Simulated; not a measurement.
# P on Mo(110): change of the work function

Wanted: Δφ(θ) for P/Mo(110), starting from the hollow site.

Program: an electronic-structure code. Level of theory: plane-wave DFT, PBE, built-in PAW. Results are calculated unless marked as measured.

## Step 1: Set-up

The cell holds 4 atoms: 4 Mo. Cell: a = 2.728 Å, b = 2.728 Å, c = 24.682 Å, α = 90.0°, β = 90.0°, γ = 70.5°. Vacuum lies along c.

## Step 2: The clean slab

The bare slab comes first, as the zero from which every change is counted. The two lowest layers are held at bulk places and the upper ones relax. The dipole correction removes the false field that a one-sided slab makes across the periodic vacuum, so each face gets a flat vacuum level of its own.

File input.yaml:

```yaml
crystal:
  lattice:
    - [2.2273863607, -1.575, 0.0]
    - [2.2273863607, 1.575, 0.0]
    - [0.0, 0.0, 24.6821590822]
  atoms:
    - { symbol: Mo, position: [0.0, 0.0, 0.3646358477] }
    - { symbol: Mo, position: [0.5, 0.5, 0.4548786159] }
    - { symbol: Mo, position: [0.0, 0.0, 0.5451213841] }
    - { symbol: Mo, position: [0.5, 0.5, 0.6353641523] }
kpoints:
  mp_grid: { grid: [12, 12, 1] }
hamiltonian:
  xc: pbe
scf:
  occupations: { method: fermi_dirac, width: 0.1 }
  convergence: { dr2_threshold: 1.0e-08 }
efield:
  axis: 3
  dipole_correction: true
  ramp_position: 0.97
  ramp_width: 0.06
relax:
  f_tol: 0.02
  max_steps: 60
  constraints: [{ sites: [0, 1] }]
output:
  write_potential: true
  write_density: true
  volumetric_format: npy
```

The run is started by

```sh
$ dft run input.yaml --threads 4 --pin off --max-ram 16384MiB --backend cpu --events-out ev --progress --plain --runs-dir out
```

Numbers of over 12 decimals in the logs are rounded to 6 here.

The program printed:

```text
Engine: dft, aarch64-unknown-linux-gnu
Pseudopotentials: kind: paw
Pseudopotential: Mo, paw, valence charge 14, recommended cutoff 420 eV (normal), Mo.paw
Functional definition: PBE
  parameter kappa = 0.804
  parameter beta = 0.066725
  exchange = pbe_x(kappa = kappa, mu = beta*pi^2/3)
  correlation = pbe_c(beta = beta)
Crystal: 4 atoms, lattice volume = 173.177 Å³
Basis set: ecut = 420 eV, 3445 PW (Γ), exchange–correlation on 40×40×360 points (8 copies of the dense FFT grid, shifted against one another)
Bands: 34, of which v1, the nominal top of the filled ones, is band 28 counted from 1 (27 counted from 0)
Symmetry: 4 space group operations
k-points: 43 of 144
Non-local potential: Mo, projectors of the file, l = 0: 3, l = 1: 2, l = 2: 2, l = 3: 1
PAW form: soft (Blöchl's): semilocal exchange-correlation on the pseudo side does not see the compensation charge
PAW one-centre angular grid: Mo, 590 points (default); XC on 64 Gauss nodes
Initial density: superposition of atomic densities (neutral atoms: chi_scale 0, normalization atom), corrected by the library's trained network
Initial wavefunctions: pseudopotential atomic-orbital guess
Functional: x = pbe(κ = 0.804, μ = 0.219515), c = pbe(β = 0.066725)
SCF iter   1: F=—  HF=-19821.647128 eV  |F-HF|=—  |Δ(HF+E_count)|=         —  Δρ=3.78e-3  dr2=1.40e-1  ethr=1.77e-3  p=-0.000 e·Å  D=-4.77e-14 V/Å  ΔV_dip=0.00 eV  dr2_dipole=1.17e-6  V_vac-E_F(+/−)=4.86/4.86 eV  ⟨swp⟩=8.9  Hψ=15645  notcnv=0  defer=5
efield: sawtooth ramp at fractional position 0.9700 (set: `efield.ramp_position`, or a place that a band, a saddle search or an elastic batch's reference lends), width 0.0600; the density the first Hamiltonian is built on has a dipole p = -0.000 e·Å; the dipole correction subtracts the counter field D = -4.77e-14 V/Å, which shifts the + side's vacuum level by +0.00 eV against the − side's; the planar-averaged density in the ramp window peaks in size at 1.4e-5 e/Å³
automatic band count: the SCF goes on with 40 bands, as 34 were too few: the levels above may hold too much charge
preconditioner: auto → LDOS  [metal: Δε(μ)=0.026 eV  Ē_g=5.170 eV  σ=0.100 eV  W_gap=0.07  n_scr=16 (ndim 8)  ℏωp=13.8 eV  f_vac=0.563  D(μ)=3.57/eV (n_scr^D=14)  β→1.0]
SCF iter   2: F=—  HF=-19821.643445 eV  |F-HF|=—  |Δ(HF+E_count)|=   3.68e-3  Δρ=1.93e-3  dr2=1.96e-2  ethr=2.50e-4  p=0.000 e·Å  D=4.94e-6 V/Å  ΔV_dip=-0.00 eV  dr2_dipole=1.04e-6  V_vac-E_F(+/−)=4.70/4.70 eV  ⟨swp⟩=2.1  Hψ=2763  notcnv=0  defer=21
SCF iter   3: F=—  HF=-19821.641432 eV  |F-HF|=—  |Δ(HF+E_count)|=   2.01e-3  Δρ=5.02e-4  dr2=1.45e-3  ethr=3.50e-5  p=0.000 e·Å  D=3.71e-6 V/Å  ΔV_dip=-0.00 eV  dr2_dipole=1.26e-7  V_vac-E_F(+/−)=4.72/4.72 eV  ⟨swp⟩=2.2  Hψ=2388  notcnv=0  defer=21
SCF iter   4: F=—  HF=-19821.641192 eV  |F-HF|=—  |Δ(HF+E_count)|=   2.41e-4  Δρ=1.36e-4  dr2=7.48e-5  ethr=2.60e-6  p=0.000 e·Å  D=1.73e-6 V/Å  ΔV_dip=-0.00 eV  dr2_dipole=3.26e-8  V_vac-E_F(+/−)=4.71/4.71 eV  ⟨swp⟩=3.0  Hψ=2598  notcnv=0  defer=21
SCF iter   5: F=—  HF=-19821.641212 eV  |F-HF|=—  |Δ(HF+E_count)|=   2.06e-5  Δρ=3.96e-5  dr2=6.14e-6  ethr=1.34e-7  p=0.000 e·Å  D=1.84e-7 V/Å  ΔV_dip=-0.00 eV  dr2_dipole=7.59e-10  V_vac-E_F(+/−)=4.70/4.70 eV  ⟨swp⟩=2.6  Hψ=2473  notcnv=0  defer=21
SCF iter   6: F=—  HF=-19821.641292 eV  |F-HF|=—  |Δ(HF+E_count)|=   7.97e-5  Δρ=1.55e-5  dr2=8.69e-7  ethr=1.10e-8  p=-0.000 e·Å  D=-9.75e-8 V/Å  ΔV_dip=0.00 eV  dr2_dipole=2.59e-12  V_vac-E_F(+/−)=4.70/4.70 eV  ⟨swp⟩=2.1  Hψ=2413  notcnv=0  defer=21
SCF iter   7: F=—  HF=-19821.641293 eV  |F-HF|=—  |Δ(HF+E_count)|=   4.78e-7  Δρ=4.02e-6  dr2=7.38e-8  ethr=1.55e-9  p=-0.000 e·Å  D=-1.25e-7 V/Å  ΔV_dip=0.00 eV  dr2_dipole=3.69e-11  V_vac-E_F(+/−)=4.69/4.69 eV  ⟨swp⟩=2.1  Hψ=2303  notcnv=0  defer=21
SCF iter   8: F=-19821.641293 eV  HF=-19821.641293 eV  |F-HF|=4.27e-9  |Δ(HF+E_count)|=   8.39e-8  Δρ=1.47e-6  dr2=6.62e-9  ethr=1.79e-11  p=-0.000 e·Å  D=-2.43e-8 V/Å  ΔV_dip=0.00 eV  dr2_dipole=1.83e-12  V_vac-E_F(+/−)=4.69/4.69 eV  ⟨swp⟩=10.7  Hψ=11440  notcnv=0
SCF 1 converged in 8 iterations: F = -19821.641293 eV  dr2 = 6.62e-9
  greatest PAW one-centre occupation: 0.998 electrons in one spin orbital (limit 2), on the Mo atom at site 0 (counted from 0), in its partial waves of l = 0
relax step   1: F+E_penalty+E_count = -19821.64129266 eV  Δ(F+E_penalty+E_count) = +0.000e0 eV  max|allowed force component| = 6.071e-1 eV/Å  Δτ_max = 0.0000 Å  (8 SCF iters, accepted)
Bands: 40, of which v1, the nominal top of the filled ones, is band 28 counted from 1 (27 counted from 0)
Initial density: handed on by an earlier stage of this run
Initial wavefunctions: those handed on with the density
iter 1 solved again at ethr=6.81e-4 eV; its pass at ethr=3.10e-3 eV (dr2=3.81e-1 eV) is discarded
SCF iter   1: F=—  HF=-19821.655302 eV  |F-HF|=—  |Δ(HF+E_count)|=         —  Δρ=9.01e-3  dr2=3.79e-1  ethr=6.81e-4  p=0.000 e·Å  D=7.11e-7 V/Å  ΔV_dip=-0.00 eV  dr2_dipole=2.16e-3  V_vac-E_F(+/−)=4.71/4.71 eV  ⟨swp⟩=1.6  Hψ=6582  notcnv=0  defer=26
efield: sawtooth ramp at fractional position 0.9700 (set: `efield.ramp_position`, or a place that a band, a saddle search or an elastic batch's reference lends), width 0.0600; the density the first Hamiltonian is built on has a dipole p = 0.000 e·Å; the dipole correction subtracts the counter field D = 7.11e-7 V/Å, which shifts the + side's vacuum level by -0.00 eV against the − side's; the planar-averaged density in the ramp window peaks in size at 3.6e-6 e/Å³
preconditioner: auto → LDOS  [metal: Δε(μ)=0.032 eV  Ē_g=5.280 eV  σ=0.100 eV  W_gap=0.08  n_scr=16 (ndim 8)  ℏωp=13.8 eV  f_vac=0.569  D(μ)=3.64/eV (n_scr^D=14)  β→1.0]
SCF iter   2: F=—  HF=-19821.637650 eV  |F-HF|=—  |Δ(HF+E_count)|=   1.77e-2  Δρ=4.01e-3  dr2=1.08e-1  ethr=6.78e-4  p=0.007 e·Å  D=7.44e-3 V/Å  ΔV_dip=-0.18 eV  dr2_dipole=1.22e-3  V_vac-E_F(+/−)=4.51/4.69 eV  ⟨swp⟩=2.3  Hψ=2710  notcnv=0  defer=26
SCF iter   3: F=—  HF=-19821.629266 eV  |F-HF|=—  |Δ(HF+E_count)|=   8.38e-3  Δρ=1.79e-3  dr2=1.82e-2  ethr=1.92e-4  p=0.006 e·Å  D=6.37e-3 V/Å  ΔV_dip=-0.16 eV  dr2_dipole=2.87e-4  V_vac-E_F(+/−)=4.55/4.71 eV  ⟨swp⟩=2.4  Hψ=3010  notcnv=0  defer=26
SCF iter   4: F=—  HF=-19821.625514 eV  |F-HF|=—  |Δ(HF+E_count)|=   3.75e-3  Δρ=4.20e-4  dr2=7.00e-4  ethr=3.26e-5  p=0.007 e·Å  D=7.29e-3 V/Å  ΔV_dip=-0.18 eV  dr2_dipole=1.75e-5  V_vac-E_F(+/−)=4.52/4.70 eV  ⟨swp⟩=3.0  Hψ=2790  notcnv=0  defer=26
[...]
SCF iter   2: F=—  HF=-19821.665870 eV  |F-HF|=—  |Δ(HF+E_count)|=   3.93e-3  Δρ=2.32e-3  dr2=4.41e-2  ethr=1.98e-4  p=0.006 e·Å  D=6.20e-3 V/Å  ΔV_dip=-0.15 eV  dr2_dipole=3.08e-3  V_vac-E_F(+/−)=4.55/4.71 eV  ⟨swp⟩=2.0  Hψ=2812  notcnv=0  defer=26
SCF iter   3: F=—  HF=-19821.662933 eV  |F-HF|=—  |Δ(HF+E_count)|=   2.94e-3  Δρ=8.29e-4  dr2=4.40e-3  ethr=7.87e-5  p=0.006 e·Å  D=6.03e-3 V/Å  ΔV_dip=-0.15 eV  dr2_dipole=6.38e-4  V_vac-E_F(+/−)=4.55/4.70 eV  ⟨swp⟩=2.0  Hψ=2291  notcnv=0  defer=26
SCF iter   4: F=—  HF=-19821.662283 eV  |F-HF|=—  |Δ(HF+E_count)|=   6.51e-4  Δρ=2.74e-4  dr2=4.17e-4  ethr=7.86e-6  p=0.005 e·Å  D=5.31e-3 V/Å  ΔV_dip=-0.13 eV  dr2_dipole=6.02e-5  V_vac-E_F(+/−)=4.57/4.70 eV  ⟨swp⟩=3.5  Hψ=3106  notcnv=0  defer=26
SCF iter   5: F=—  HF=-19821.662246 eV  |F-HF|=—  |Δ(HF+E_count)|=   3.68e-5  Δρ=7.82e-5  dr2=1.95e-5  ethr=7.45e-7  p=0.005 e·Å  D=5.03e-3 V/Å  ΔV_dip=-0.12 eV  dr2_dipole=1.51e-6  V_vac-E_F(+/−)=4.57/4.70 eV  ⟨swp⟩=2.5  Hψ=2546  notcnv=0  defer=26
SCF iter   6: F=—  HF=-19821.662253 eV  |F-HF|=—  |Δ(HF+E_count)|=   7.25e-6  Δρ=2.97e-5  dr2=1.84e-6  ethr=3.47e-8  p=0.005 e·Å  D=4.92e-3 V/Å  ΔV_dip=-0.12 eV  dr2_dipole=6.05e-9  V_vac-E_F(+/−)=4.57/4.70 eV  ⟨swp⟩=2.1  Hψ=2333  notcnv=0  defer=26
SCF iter   7: F=—  HF=-19821.662328 eV  |F-HF|=—  |Δ(HF+E_count)|=   7.45e-5  Δρ=1.27e-5  dr2=5.17e-7  ethr=3.28e-9  p=0.005 e·Å  D=4.84e-3 V/Å  ΔV_dip=-0.12 eV  dr2_dipole=2.83e-8  V_vac-E_F(+/−)=4.58/4.70 eV  ⟨swp⟩=2.1  Hψ=2436  notcnv=0  defer=26
SCF iter   8: F=—  HF=-19821.662328 eV  |F-HF|=—  |Δ(HF+E_count)|=   8.29e-8  Δρ=2.78e-6  dr2=3.22e-8  ethr=9.24e-10  p=0.005 e·Å  D=4.83e-3 V/Å  ΔV_dip=-0.12 eV  dr2_dipole=1.60e-9  V_vac-E_F(+/−)=4.58/4.70 eV  ⟨swp⟩=2.8  Hψ=3061  notcnv=0  defer=26
SCF iter   9: F=-19821.662328 eV  HF=-19821.662328 eV  |F-HF|=6.62e-9  |Δ(HF+E_count)|=   1.90e-8  Δρ=8.02e-7  dr2=1.26e-9  ethr=1.79e-11  p=0.005 e·Å  D=4.82e-3 V/Å  ΔV_dip=-0.12 eV  dr2_dipole=8.06e-15  V_vac-E_F(+/−)=4.58/4.70 eV  ⟨swp⟩=10.1  Hψ=11130  notcnv=0
SCF 3 converged in 9 iterations: F = -19821.662328 eV  dr2 = 1.26e-9
relax step   3: F+E_penalty+E_count = -19821.66232783 eV  Δ(F+E_penalty+E_count) = -2.104e-2 eV  max|allowed force component| = 1.718e-1 eV/Å  Δτ_max = 0.0695 Å  (9 SCF iters, accepted)
SCF iter   1: F=—  HF=-19821.663916 eV  |F-HF|=—  |Δ(HF+E_count)|=         —  Δρ=8.39e-4  dr2=3.50e-3  ethr=6.23e-5  p=0.005 e·Å  D=4.82e-3 V/Å  ΔV_dip=-0.12 eV  dr2_dipole=1.17e-4  V_vac-E_F(+/−)=4.57/4.69 eV  ⟨swp⟩=2.4  Hψ=3395  notcnv=0  defer=26
efield: sawtooth ramp at fractional position 0.9700 (set: `efield.ramp_position`, or a place that a band, a saddle search or an elastic batch's reference lends), width 0.0600; the density the first Hamiltonian is built on has a dipole p = 0.005 e·Å; the dipole correction subtracts the counter field D = 4.82e-3 V/Å, which shifts the + side's vacuum level by -0.12 eV against the − side's; the planar-averaged density in the ramp window peaks in size at 4.2e-6 e/Å³
preconditioner: auto → LDOS  [metal: Δε(μ)=0.010 eV  Ē_g=5.198 eV  σ=0.100 eV  W_gap=0.02  n_scr=16 (ndim 8)  ℏωp=13.8 eV  f_vac=0.567  D(μ)=3.47/eV (n_scr^D=14)  β→1.0]
SCF iter   2: F=—  HF=-19821.663778 eV  |F-HF|=—  |Δ(HF+E_count)|=   1.38e-4  Δρ=4.26e-4  dr2=1.37e-3  ethr=6.24e-6  p=0.004 e·Å  D=4.06e-3 V/Å  ΔV_dip=-0.10 eV  dr2_dipole=2.10e-5  V_vac-E_F(+/−)=4.60/4.70 eV  ⟨swp⟩=2.0  Hψ=2569  notcnv=0  defer=26
SCF iter   3: F=—  HF=-19821.663680 eV  |F-HF|=—  |Δ(HF+E_count)|=   9.75e-5  Δρ=1.70e-4  dr2=1.67e-4  ethr=2.44e-6  p=0.004 e·Å  D=4.18e-3 V/Å  ΔV_dip=-0.10 eV  dr2_dipole=3.14e-6  V_vac-E_F(+/−)=4.59/4.69 eV  ⟨swp⟩=2.0  Hψ=2242  notcnv=0  defer=26
SCF iter   4: F=—  HF=-19821.663648 eV  |F-HF|=—  |Δ(HF+E_count)|=   3.23e-5  Δρ=4.02e-5  dr2=5.53e-6  ethr=2.98e-7  p=0.004 e·Å  D=4.07e-3 V/Å  ΔV_dip=-0.10 eV  dr2_dipole=5.62e-7  V_vac-E_F(+/−)=4.60/4.70 eV  ⟨swp⟩=3.4  Hψ=3040  notcnv=0  defer=26
SCF iter   5: F=—  HF=-19821.663725 eV  |F-HF|=—  |Δ(HF+E_count)|=   7.67e-5  Δρ=1.23e-5  dr2=5.71e-7  ethr=9.88e-9  p=0.004 e·Å  D=3.99e-3 V/Å  ΔV_dip=-0.10 eV  dr2_dipole=4.19e-8  V_vac-E_F(+/−)=4.60/4.70 eV  ⟨swp⟩=2.7  Hψ=2627  notcnv=0  defer=26
SCF iter   6: F=—  HF=-19821.663725 eV  |F-HF|=—  |Δ(HF+E_count)|=   2.10e-7  Δρ=3.79e-6  dr2=5.79e-8  ethr=1.02e-9  p=0.004 e·Å  D=3.95e-3 V/Å  ΔV_dip=-0.10 eV  dr2_dipole=2.24e-9  V_vac-E_F(+/−)=4.60/4.70 eV  ⟨swp⟩=2.3  Hψ=2351  notcnv=0  defer=26
SCF iter   7: F=-19821.663725 eV  HF=-19821.663725 eV  |F-HF|=3.88e-9  |Δ(HF+E_count)|=   3.93e-8  Δρ=1.56e-6  dr2=8.52e-9  ethr=1.79e-11  p=0.004 e·Å  D=3.94e-3 V/Å  ΔV_dip=-0.10 eV  dr2_dipole=2.54e-10  V_vac-E_F(+/−)=4.60/4.70 eV  ⟨swp⟩=10.8  Hψ=11535  notcnv=0
SCF 4 converged in 7 iterations: F = -19821.663725 eV  dr2 = 8.52e-9
relax step   4: F+E_penalty+E_count = -19821.66372504 eV  Δ(F+E_penalty+E_count) = -1.397e-3 eV  max|allowed force component| = 6.160e-3 eV/Å  Δτ_max = 0.0105 Å  (7 SCF iters, accepted)
NSCF: frozen V_eff on 43 k-points
the band table was solved once a step of the walk had ended and its energy, with any forces and stress, was formed, with the checks that follow a solve (8320 applications of the Hamiltonian). They found nothing against the state; the energy, forces and stress were not computed again (output.eigenvalues in the input reference)
SCF converged after 7 iterations
Free energy (F): -19821.663725 eV
Harris-Foulkes:  -19821.663725 eV  (|F-HF|=3.88e-9)
Internal energy: -19821.546906 eV  (E = F + TS)
E sigma→0 (E₀):  -19821.605316 eV
Entropy (-TS):   -0.116819 eV (-29.205 meV/atom)
Fermi energy:    4.749028 eV
Dipole field:    D = 0.003959 V/Å  (p = 0.003789 e·Å, saw-weighted, corrected)
Work function:   Φ+ = 4.5981 eV   Φ− = 4.6959 eV
Levels:          The Fermi level and band energies are counted from a zero that moves with the ramp; work functions are not
--- Per-component energies (eV) ---
  E_band       = -1128.803101
  E_kinetic    = 1758.636077
  E_local      = -73076.344926  (includes V_loc(G=0)·N_el)
  E_nonlocal   = 573.008626
  E_hartree    = 35551.714988
  E_xc         = -730.509318
  E_vxc        = -911.323818  (∫ρ·V_xc dr)
  E_paw        = -12805.328642  (= ΣΔE_a)
  E_vpaw       = -576.218629  (= ΣTr[D̂ρ^β])
  E_aug_tail   = 0.000170  (compensation charges beyond the density's cutoff)
  E_efield     = 0.000007  (sawtooth field / dipole correction)
  E_vefield    = 0.002053  (∫n·V_field dr)
  E_ewald      = 28907.276112
  E_smearing   = -0.116819  (= −TS)
  E_closure    = -0.000000  (closes the sum)
  Σ components = -19821.663725   (vs F -19821.663725, Δ=0.00e0)
--- Forces (eV/Å), atoms counted from 1 ---
  atom   1  Mo     0.00000000     0.00000000     0.48968382
  atom   2  Mo     0.00000000    -0.00000000    -0.48732685
  atom   3  Mo     0.00000000    -0.00000000    -0.00615989
  atom   4  Mo     0.00000000     0.00000000     0.00374740
  max |Σ_I F_I| component: 5.55e-5 eV/Å
--- Band table (eV; the first three rows and the last of 43) ---
  k-point 0: bands = [... 24 lower, 3.2679, 3.3587, 3.5222, 3.7666, 4.8655, 5.1015, 5.8499, 5.9160, ... 8 higher]
  k-point 1: bands = [... 24 lower, 3.1262, 3.2374, 3.5562, 3.9741, 4.5550, 5.1890, 5.4643, 5.7715, ... 8 higher]
  k-point 2: bands = [... 24 lower, 2.9540, 3.0742, 3.7021, 3.9784, 4.4501, 4.6794, 5.6510, 5.7078, ... 8 higher]
  k-point 42: bands = [... 24 lower, 3.2412, 5.2680, 5.2859, 5.5507, 5.7353, 6.1980, 7.4154, 7.7054, ... 8 higher]
--- Relaxed structure (4 steps of the walk, 3 accepted, 0 SCFs on fresh bases) ---
  F+E_penalty+E_count = -19821.66372504 eV   max|allowed force component| = 6.160e-3 eV/Å
  atoms:
    - { symbol: Mo, position: [0.0, 0.0, 0.364636] }
    - { symbol: Mo, position: [0.500000, 0.500000, 0.454879] }
    - { symbol: Mo, position: [-3.9180990042764115e-19, 3.9180990042764115e-19, 0.546022] }
    - { symbol: Mo, position: [0.500000, 0.500000, 0.632974] }
```

Run time: 28 s. Hardware: 4 threads of Arm Neoverse V1, shared host; peak memory 0.58 GiB; 1.8 min of CPU time.

Step by step:

```
step  energy less that of the first step (eV)  largest force component (eV/Å)
   1                                   0.0000                          0.6071
   2                                   0.0156                          0.8030
   3                                  -0.0210                          0.1718
   4                                  -0.0224                          0.0062
```

Relaxation step 2 was tried and not accepted.

Forces are held to the 4 operations that the run works with; a distortion that breaks them can't arise in this run.

The atoms that moved most (Å):

```
atom     dx     dy      dz  length
 Mo4  0.000  0.000  -0.059   0.059
 Mo3  0.000  0.000   0.022   0.022
```

The relaxed structure:

```cif
data_structure
_symmetry_space_group_name_H-M 'P 1'
_symmetry_Int_Tables_number 1
_cell_length_a 2.7280
_cell_length_b 2.7280
_cell_length_c 24.6822
_cell_angle_alpha 90.000
_cell_angle_beta 90.000
_cell_angle_gamma 70.529
_cell_volume 173.18
loop_
_atom_site_label
_atom_site_type_symbol
_atom_site_fract_x
_atom_site_fract_y
_atom_site_fract_z
_atom_site_occupancy
Mo1 Mo 0.00000 0.00000 0.36464 1
Mo2 Mo 0.50000 0.50000 0.45488 1
Mo3 Mo 0.00000 0.00000 0.54602 1
Mo4 Mo 0.50000 0.50000 0.63297 1
```

This step gave:

* energy at zero smearing: -19821.6053 eV
* work function, upper face: 4.598 eV
* work function, lower face: 4.696 eV
* dipole along the normal: 0.003789 e·Å
* step between the vacuum levels: -0.09771 eV

Running mean over 2.227 Å of the planar mean; the ramp of the sawtooth is left out. Table of electron's electrostatic potential energy less the Fermi level by z:

```
z (Å)  electron's electrostatic potential energy less the Fermi level (eV)
  3.5                                                                 4.70
  4.0                                                                 4.69
  4.5                                                                 4.69
  5.0                                                                 4.68
  5.5                                                                 4.65
  6.0                                                                 4.55
  6.5                                                                 4.23
  7.0                                                                 3.21
  7.5                                                               -0.134
  8.0                                                                -5.98
  8.5                                                                -10.8
  9.0                                                                -12.4
  9.5                                                                -12.6
 10.0                                                                -12.7
 10.5                                                                -12.8
 11.0                                                                -12.9
 11.5                                                                -12.9
 12.0                                                                -12.7
 12.5                                                                -12.7
 13.0                                                                -12.8
 13.5                                                                -13.0
 14.0                                                                -13.4
 14.5                                                                -13.7
 15.0                                                                -13.3
 15.5                                                                -12.7
 16.0                                                                -11.5
 16.5                                                                -7.48
 17.0                                                                -1.49
 17.5                                                                 2.59
 18.0                                                                 3.99
 18.5                                                                 4.41
 19.0                                                                 4.54
 19.5                                                                 4.58
 20.0                                                                 4.59
 20.5                                                                 4.60
 21.0                                                                 4.60
 21.5                                                                 4.60
```

The relaxation took 4 steps and lowered the energy by 0.022 eV; the largest force on the free atoms ends at 0.0062 eV/Å.

The work function of the upper face is 4.60 eV.

[end of part 1 of 4]

[Logs are printed without paths, hosts, clocks, repeated set-up lines and the standing remarks that a program may print on its own settings, such as how far it seeks lower states.]

[Hosts, paths, dates, database ids (printed as entryN), source tags and the programs' standing remarks are cut or masked in the printed files.]

[Maps of the electrostatic potential energy from the program leave out the sawtooth potential of an applied field or a dipole correction, so their vacuum need not be flat; planar profiles and work functions include it.]
